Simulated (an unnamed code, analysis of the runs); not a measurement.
# Scatterers in a linear C chain, part 4 of 5

Wanted: T(E), conductance and thermopower of the chain with each of a few defects.

unnamed code; DFT PBEsol, plane waves, PAW; relaxation of a chain's period (the session's first sound run).

So far, transmission at the energy nearest the Fermi level, one spin: step 5 (the open system, 17 atoms, defect Cl placed at the side, top site) 1.07; step 7 (transmission between the leads, 16 atoms, defect one atom moved sideways, not …) 1.99.

## 8. Conductance and thermopower from T(E), 16 atoms

This step: Landauer integrals over the computed T(E), interpolated linearly between its energies (analysis of the runs above).

Numbers from this step:

```
conductance at 300 K, interpolated from T(E) : 1.989 G₀
thermopower at 300 K                         : 0.03200 μV/K
Lorenz number over L0                        : 0.9994
```

T(E) held rigid; rough near sharp steps of T(E). Table of conductance at 300 K by shift of the leads' level:

shift of the leads' level (eV), conductance at 300 K (G₀) and a bar from the least value:
```
    -1.65       1.99 ##############################
    -1.55       1.99 ##############################
    -1.45       1.99 ##############################
    -1.40       1.99 ##############################
    -1.30       1.99 ##############################
    -1.20       1.99 ##############################
    -1.10       1.99 ##############################
    -1.05       1.99 ##############################
    -0.95       1.99 ##############################
    -0.85       1.99 ##############################
    -0.75       1.99 ##############################
    -0.65       1.99 ##############################
    -0.60       1.99 ##############################
    -0.50       1.99 ##############################
    -0.40       1.99 #############################
    -0.30       1.99 #############################
    -0.20       1.99 #############################
    -0.15       1.99 #############################
    -0.05       1.99 ############################
     0.05       1.99 ############################
     0.15       1.99 ###########################
     0.20       1.99 ###########################
     0.30       1.99 ##########################
     0.40       1.98 #########################
     0.50       1.98 ########################
     0.60       1.98 ######################
     0.65       1.98 #####################
     0.75       1.98 ####################
     0.85       1.97 ##################
     0.95       1.97 ################
     1.05       1.97 ##############
     1.10       1.97 #############
     1.20       1.96 ###########
     1.30       1.96 #########
     1.40       1.96 ######
     1.45       1.95 #####
     1.55       1.95 ###
     1.65       1.95
```

T(E) held rigid; rough near sharp steps of T(E). The thermopower at 300 K by shift of the leads' level:

shift of the leads' level (eV), thermopower at 300 K (μV/K) and a bar:
```
     -1.6      0.002 
     -1.4      0.002 
     -1.2      0.000 
     -1.0      0.000 
     -0.8      0.002 
     -0.6      0.005 #
     -0.4      0.011 ##
     -0.2      0.020 ####
      0.0      0.032 ######
      0.2      0.047 #########
      0.4      0.063 ############
      0.6      0.081 ################
      0.8      0.099 ###################
      1.0      0.116 #######################
      1.2      0.130 #########################
      1.4      0.142 ############################
      1.6      0.153 ##############################
```

The two levels move by half the bias each and T(E) is held rigid. Table of current from the zero-bias T(E) by bias:

```csv
bias (V),current from the zero-bias T(E) (μA)
0.000,0
0.100,15.4
0.200,30.8
0.300,46.2
0.400,61.6
0.500,77.0
0.600,92.4
0.700,108
0.800,123
0.900,139
1.000,154
1.100,169
1.200,185
1.300,200
1.400,216
1.500,231
1.600,246
1.700,262
1.800,277
1.900,292
2.000,308
```

The thermopower is 0.0320 μV/K. The Lorenz ratio is 1.00, where the Wiedemann-Franz law gives 1. Moving the level by up to 0.1 eV either way gives 0.026 to 0.039 μV/K.

## 9. Relaxing the junction, 16 atoms, defect one C replaced by P

This step: DFT PBEsol, plane waves, PAW; relaxation of a junction in a chain, ends held (unnamed code).

System of this step: linear C chain, one C replaced by P. The cell holds 16 atoms: 15 C and 1 P. Cell: a = 7.500 Å, b = 7.500 Å, c = 21.056 Å, α = 90.0°, β = 90.0°, γ = 90.0°. Regions: held atoms, 7 atoms (7 C); free atoms, 9 atoms (8 C and 1 P). Vacuum lies along a and b. The structure's axis is c.

9 atoms at the defect are free to relax, while 7 stay where the perfect chain has them, so that the ends still repeat as a lead.

Input file input.yaml:

```yaml
crystal:
  lattice:
    - [7.5, 0.0, 0.0]
    - [0.0, 7.5, 0.0]
    - [0.0, 0.0, 21.0560740246]
  atoms:
    - { symbol: C, position: [0.5, 0.5, 0.0] }
    - { symbol: C, position: [0.5, 0.5, 0.060843708] }
    - { symbol: C, position: [0.5, 0.5, 0.121687417] }
    - { symbol: C, position: [0.5, 0.5, 0.182531125] }
    - { symbol: C, position: [0.5, 0.5, 0.243374833] }
    - { symbol: C, position: [0.5, 0.5, 0.304218542] }
    - { symbol: C, position: [0.5, 0.5, 0.36506225] }
    - { symbol: C, position: [0.5, 0.5, 0.425905958] }
    - { symbol: P, position: [0.5, 0.5, 0.5] }
    - { symbol: C, position: [0.5, 0.5, 0.574094042] }
    - { symbol: C, position: [0.5, 0.5, 0.63493775] }
    - { symbol: C, position: [0.5, 0.5, 0.695781458] }
    - { symbol: C, position: [0.5, 0.5, 0.756625167] }
    - { symbol: C, position: [0.5, 0.5, 0.817468875] }
    - { symbol: C, position: [0.5, 0.5, 0.878312583] }
    - { symbol: C, position: [0.5, 0.5, 0.939156292] }
kpoints:
  mp_grid: { grid: [1, 1, 3] }
scf:
  occupations: { method: fermi_dirac, width: 0.05 }
hamiltonian:
  xc: pbesol
relax:
  constraints: [{ sites: [0, 1, 2, 3, 13, 14, 15] }]
  f_tol: 0.03
  max_steps: 40
```

Launch:

```sh
$ dft run input.yaml --threads 4 --pin off --max-ram 8192MiB --backend cpu --events-out ev --progress --plain --runs-dir out
```

Numbers of over 12 decimals in the logs are rounded to 6 here.

Log:

```text
[...]
Crystal: 16 atoms, lattice volume = 1184.404 Å³
Basis set: ecut = 420 eV, 23119 PW (Γ), exchange–correlation on 108×108×288 points (8 copies of the dense FFT grid, shifted against one another)
Bands: 49, of which v1, the nominal top of the filled ones, is band 33 counted from 1 (32 counted from 0)
Symmetry: 16 space group operations
[...]
k-points: 2 of 3
[...]
SCF iter   1: F=—  HF=-4420.579084 eV  |F-HF|=—  |Δ(HF+E_count)|=         —  Δρ=3.57e-3  dr2=1.13e-1  ethr=1.77e-3  ⟨swp⟩=12.5  Hψ=685  notcnv=0  defer=9
[...]
SCF iter   6: F=-4420.617402 eV  HF=-4420.617408 eV  |F-HF|=5.81e-6  |Δ(HF+E_count)|=   1.84e-5  Δρ=3.51e-5  dr2=1.67e-5  ethr=3.46e-8  ⟨swp⟩=4.0  Hψ=369  notcnv=0
SCF 1 converged in 6 iterations: F = -4420.617402 eV  dr2 = 1.67e-5
[...]
relax step   1: F+E_penalty+E_count = -4420.61740201 eV  Δ(F+E_penalty+E_count) = +0.000e0 eV  max|allowed force component| = 6.301e-1 eV/Å  Δτ_max = 0.0000 Å  (6 SCF iters, dr2 threshold 2.25e-5 eV, accepted)
[...]
SCF iter   5: F=-4420.629551 eV  HF=-4420.629553 eV  |F-HF|=2.15e-6  |Δ(HF+E_count)|=   2.69e-7  Δρ=1.41e-5  dr2=3.83e-6  ethr=3.82e-8  ⟨swp⟩=4.0  Hψ=295  notcnv=0
SCF 2 converged in 5 iterations: F = -4420.629551 eV  dr2 = 3.83e-6
[...]
relax step   2: F+E_penalty+E_count = -4420.62955117 eV  Δ(F+E_penalty+E_count) = -1.215e-2 eV  max|allowed force component| = 3.054e-1 eV/Å  Δτ_max = 0.0091 Å  (5 SCF iters, dr2 threshold 2.48e-5 eV, accepted)
SCF iter   1: F=—  HF=-4420.632662 eV  |F-HF|=—  |Δ(HF+E_count)|=         —  Δρ=4.84e-4  dr2=3.57e-3  ethr=4.64e-5  ⟨swp⟩=3.0  Hψ=178  notcnv=0  defer=20
[...]
SCF iter   5: F=-4420.631519 eV  HF=-4420.631520 eV  |F-HF|=6.31e-7  |Δ(HF+E_count)|=   4.15e-7  Δρ=1.02e-5  dr2=1.44e-6  ethr=8.97e-9  ⟨swp⟩=5.0  Hψ=323  notcnv=0
SCF 3 converged in 5 iterations: F = -4420.631519 eV  dr2 = 1.44e-6
[...]
relax step   3: F+E_penalty+E_count = -4420.63151932 eV  Δ(F+E_penalty+E_count) = -1.968e-3 eV  max|allowed force component| = 2.364e-2 eV/Å  Δτ_max = 0.0049 Å  (5 SCF iters, dr2 threshold 5.83e-6 eV, accepted)
[...]
SCF iter   4: F=-4420.631520 eV  HF=-4420.631520 eV  |F-HF|=8.23e-10  |Δ(HF+E_count)|=   2.28e-8  Δρ=6.01e-7  dr2=5.31e-9  ethr=1.54e-10  ⟨swp⟩=4.0  Hψ=287  notcnv=0
SCF 4 converged in 4 iterations: F = -4420.631520 eV  dr2 = 5.31e-9
relax step   4: F+E_penalty+E_count = -4420.63152014 eV  Δ(F+E_penalty+E_count) = -8.168e-7 eV  max|allowed force component| = 2.168e-2 eV/Å  Δτ_max = 0.0000 Å  (4 SCF iters, accepted)
SCF converged after 4 iterations
Free energy (F): -4420.631520 eV
[...]
Internal energy: -4420.587226 eV  (E = F + TS)
E sigma→0 (E₀):  -4420.609373 eV
Entropy (-TS):   -0.044294 eV (-2.768 meV/atom)
Fermi energy:    -3.806915 eV
[...]
--- Forces (eV/Å), atoms counted from 1 ---
  atom   1  C      0.00000000    -0.00000000     0.00000000
  atom   2  C     -0.00000000     0.00000000     0.07501261
  atom   3  C     -0.00000000     0.00000000    -0.17120026
  atom   4  C      0.00000000     0.00000000    -0.18116871
  atom   5  C      0.00000000     0.00000000     0.01581448
  atom   6  C      0.00000000     0.00000000    -0.01954804
  atom   7  C      0.00000000     0.00000000     0.01772685
  atom   8  C      0.00000000     0.00000000    -0.02168183
  atom   9  P      0.00000000     0.00000000     0.00000000
  atom  10  C      0.00000000     0.00000000     0.02168183
  atom  11  C      0.00000000     0.00000000    -0.01772685
  atom  12  C      0.00000000     0.00000000     0.01954804
  atom  13  C      0.00000000     0.00000000    -0.01581448
  atom  14  C      0.00000000     0.00000000     0.18116871
  atom  15  C     -0.00000000     0.00000000     0.17120026
  atom  16  C     -0.00000000     0.00000000    -0.07501261
  max |Σ_I F_I| component: 1.39e-17 eV/Å
--- Relaxed structure (4 steps of the walk, 4 accepted, 0 SCFs on fresh bases) ---
  F+E_penalty+E_count = -4420.63152014 eV   max|allowed force component| = 2.168e-2 eV/Å
  atoms:
    - { symbol: C, position: [0.5, 0.5, 0.0] }
    - { symbol: C, position: [0.5, 0.5, 0.060844] }
    - { symbol: C, position: [0.5, 0.5, 0.121687] }
    - { symbol: C, position: [0.5, 0.5, 0.182531] }
    - { symbol: C, position: [0.5, 0.5, 0.243098] }
    - { symbol: C, position: [0.5, 0.5, 0.303900] }
    - { symbol: C, position: [0.5, 0.5, 0.364427] }
    - { symbol: C, position: [0.5, 0.5, 0.425308] }
    - { symbol: P, position: [0.5, 0.5, 0.500000] }
    - { symbol: C, position: [0.5, 0.5, 0.574692] }
    - { symbol: C, position: [0.5, 0.5, 0.635573] }
    - { symbol: C, position: [0.5, 0.5, 0.696100] }
    - { symbol: C, position: [0.5, 0.5, 0.756902] }
    - { symbol: C, position: [0.5, 0.5, 0.817469] }
    - { symbol: C, position: [0.5, 0.5, 0.878313] }
    - { symbol: C, position: [0.5, 0.5, 0.939156] }
```

Wall time 7.9 s (4 threads of Intel Xeon Platinum 8259CL at 2.50GHz (Skylake/Cascade Lake), shared host); peak memory 1.2 GiB.

The steps of the relaxation:

```csv
step,energy less that of the first step (eV),largest force component (eV/Å)
1,0.0000,0.6301
2,-0.0121,0.3054
3,-0.0141,0.0236
4,-0.0141,0.0217
```

Forces are held to the 16 operations that the run works with; a distortion that breaks them can't arise in this run.

The atoms that moved most (Å):

```csv
atom,dx,dy,dz,length
C7,0.000,0.000,-0.013,0.013
C11,0.000,0.000,0.013,0.013
C8,0.000,0.000,-0.013,0.013
C10,0.000,0.000,0.013,0.013
C6,0.000,0.000,-0.007,0.007
C12,0.000,0.000,0.007,0.007
C5,0.000,0.000,-0.006,0.006
C13,0.000,0.000,0.006,0.006
```

Numbers from this step:

| Property | Result |
| --- | --- |
| energy at zero smearing | -4420.6094 eV |

The largest force component on a free atom ends at 0.022 eV/Å, under the limit of 0.03. P ends nearest to C at 1.57 Å and C at 1.57 Å.

## 10. The open system, 16 atoms, defect one C replaced by P

This step: DFT PBEsol, plane waves, PAW; transmission of a junction in a chain (unnamed code).

The transmission is computed for this geometry in the same way.

Input file input.yaml:

```yaml
crystal:
  lattice:
    - [7.5, 0.0, 0.0]
    - [0.0, 7.5, 0.0]
    - [0.0, 0.0, 21.0560740246]
  atoms:
    - { symbol: C, position: [0.5, 0.5, 0.0] }
    - { symbol: C, position: [0.5, 0.5, 0.060843708] }
    - { symbol: C, position: [0.5, 0.5, 0.121687417] }
    - { symbol: C, position: [0.5, 0.5, 0.182531125] }
    - { symbol: C, position: [0.5, 0.5, 0.2430975099] }
    - { symbol: C, position: [0.5, 0.5, 0.3039003698] }
    - { symbol: C, position: [0.5, 0.5, 0.364427055] }
    - { symbol: C, position: [0.5, 0.5, 0.4253077731] }
    - { symbol: P, position: [0.5, 0.5, 0.5] }
    - { symbol: C, position: [0.5, 0.5, 0.5746922269] }
    - { symbol: C, position: [0.5, 0.5, 0.635572945] }
    - { symbol: C, position: [0.5, 0.5, 0.6960996302] }
    - { symbol: C, position: [0.5, 0.5, 0.7569024901] }
    - { symbol: C, position: [0.5, 0.5, 0.817468875] }
    - { symbol: C, position: [0.5, 0.5, 0.878312583] }
    - { symbol: C, position: [0.5, 0.5, 0.939156292] }
kpoints:
  mp_grid: { grid: [1, 1, 6] }
scf:
  occupations: { method: fermi_dirac, width: 0.05 }
hamiltonian:
  xc: pbesol
output:
  transmission:
    e_range: [-2, 2]
    de: 0.035
    kmesh: [1, 1]
    reduced_basis: true
    leads: [[15, 0]]
  dos: { projected: true, e_range: [-4, 3] }
  write_potential: true
  write_density: true
  volumetric_format: npy
```

Log:

```text
[...]
Crystal: 16 atoms, lattice volume = 1184.404 Å³
Basis set: ecut = 420 eV, 23119 PW (Γ)
Bands: 49, of which v1, the nominal top of the filled ones, is band 33 counted from 1 (32 counted from 0)
Symmetry: 16 space group operations
[...]
k-points: 4 of 6
[...]
SCF iter   1: F=—  HF=-4420.570005 eV  |F-HF|=—  |Δ(HF+E_count)|=         —  Δρ=3.51e-3  dr2=1.04e-1  ethr=1.77e-3  ⟨swp⟩=13.2  Hψ=1420  notcnv=0  defer=14
[...]
SCF iter   6: F=-4420.610281 eV  HF=-4420.610281 eV  |F-HF|=6.49e-9  |Δ(HF+E_count)|=   1.23e-6  Δρ=1.69e-6  dr2=8.68e-8  ethr=1.54e-10  ⟨swp⟩=22.2  Hψ=1251  notcnv=0
SCF 1 converged in 6 iterations: F = -4420.610281 eV  dr2 = 8.68e-8
[...]
transmission: 27 of 162 steps passed
transmission: 54 of 162 steps passed
[...]
transmission: 162 of 162 steps passed
[...]
SCF converged after 6 iterations
Free energy (F): -4420.610281 eV
[...]
Internal energy: -4420.572066 eV  (E = F + TS)
E sigma→0 (E₀):  -4420.591173 eV
Entropy (-TS):   -0.038216 eV (-2.388 meV/atom)
Fermi energy:    -3.559570 eV
[...]
--- Band table (eV) ---
  k-point 0: bands = [... 29 lower, -6.0042, -3.9858, -3.9858, -3.8642, -3.8642, -2.1528, -1.2140, -1.2140, ... 12 higher]
  k-point 1: bands = [... 29 lower, -5.7663, -4.3290, -4.3290, -3.5049, -3.5049, -2.1529, -1.6928, -1.6928, ... 12 higher]
  k-point 2: bands = [... 29 lower, -5.4409, -4.7078, -4.7078, -3.0773, -3.0773, -2.1651, -2.1651, -2.1529, ... 12 higher]
  k-point 3: bands = [... 29 lower, -5.1573, -5.0086, -5.0086, -2.6824, -2.6824, -2.5745, -2.5745, -2.1529, ... 12 higher]
--- Transmission ---
  basis      : 497 plane waves across, 27 finite elements along
  points     : 1, standing for a mesh of 1 x 1
[...]
filled         : 67.0 meV over the level at which it is neutral
    channels       : 2.000000e0 a spin
[...]
junction   : crystal 0 to crystal 0, 0.11 to 19.89 Å
    transmission   : 1.954893e0 a spin
[...]
conductance    : 2.6928e14 S/m² at 300 K (2.6928e14 on every other energy)
[...]
resistance     : 8.3688e-5 Ω µm² beyond half of each lead's own
```

It took 15 s on 4 threads; peak memory 1.7 GiB; 55 s of CPU time.

Numbers from this step:

* energy at zero smearing: -4420.5912 eV
* transmission at the energy nearest the Fermi level, one spin: 1.955
* step of the lead's Hamiltonian: 6.4 meV
* conductance of the junction: 1.955 G₀

The transmission, one spin by energy, zero at the Fermi level:

energy (eV), transmission, one spin and a bar from the least value:
```
   -2.000       1.87 
   -1.790       1.89 ####
   -1.615       1.90 ########
   -1.405       1.92 ###########
   -1.195       1.93 ##############
   -0.985       1.94 ################
   -0.810       1.94 ##################
   -0.600       1.95 ###################
   -0.390       1.95 ####################
   -0.215       1.95 ####################
   -0.005       1.95 ####################
    0.205       1.96 #####################
    0.415       1.96 #####################
    0.590       1.96 ######################
    0.800       1.97 #######################
    1.010       1.97 ########################
    1.185       1.98 ##########################
    1.395       1.98 ###########################
    1.605       1.99 #############################
    1.815       2.00 ##############################
```

The open channels of the lead, one spin stays at 2 for energy from -2 to 1.99 eV.

Projected DOS an atom over height of the atomic layer and energy from the Fermi level. Layers: C C C C C C C C P C C C C C C C (hydrogen named only where alone); broadened by a Gaussian of 0.15 eV, since few k-points sample the long cell.

Ten even steps from '_' (0.09 states/eV) to '@' (2.24 states/eV), each cell a mean:
```
______________--@@--____________
________________--______________
________________________________
________________________________
________________________________
________________..______________
________________..______________
________________________________
__..__________________________..
________________..______________
__..____________..____________..
________________..______________
________________________________
..__..____..__..__..__..____..__
..____..__..____..____..__..____
..________..____..____..________
______________..__..____________
__....__....__......__....__....
__....__....__..::..__....__....
________________..______________
::..__....____::..::____....__..
::..__::::..__::::::__..::::__..
```
Columns: height of the atomic layer (Å) from 0 to 19.8 (not evenly spaced); rows upwards: energy from the Fermi level (eV) from -3.98 to 1.47.

The conductance is 1.95 G₀, with 2 channels a spin open in the lead. The lead's Hamiltonian steps by 6.4 meV, which the program lets pass, though it counts in the error estimate.

[end of part 4 of 5]

[Logs are printed without paths, hosts, clocks, repeated set-up lines and the standing remarks that a program may print on its own settings, such as how far it seeks lower states.]

[Hosts, paths, dates, database ids (printed as entryN), source tags and the programs' standing remarks are cut or masked in the printed files.]
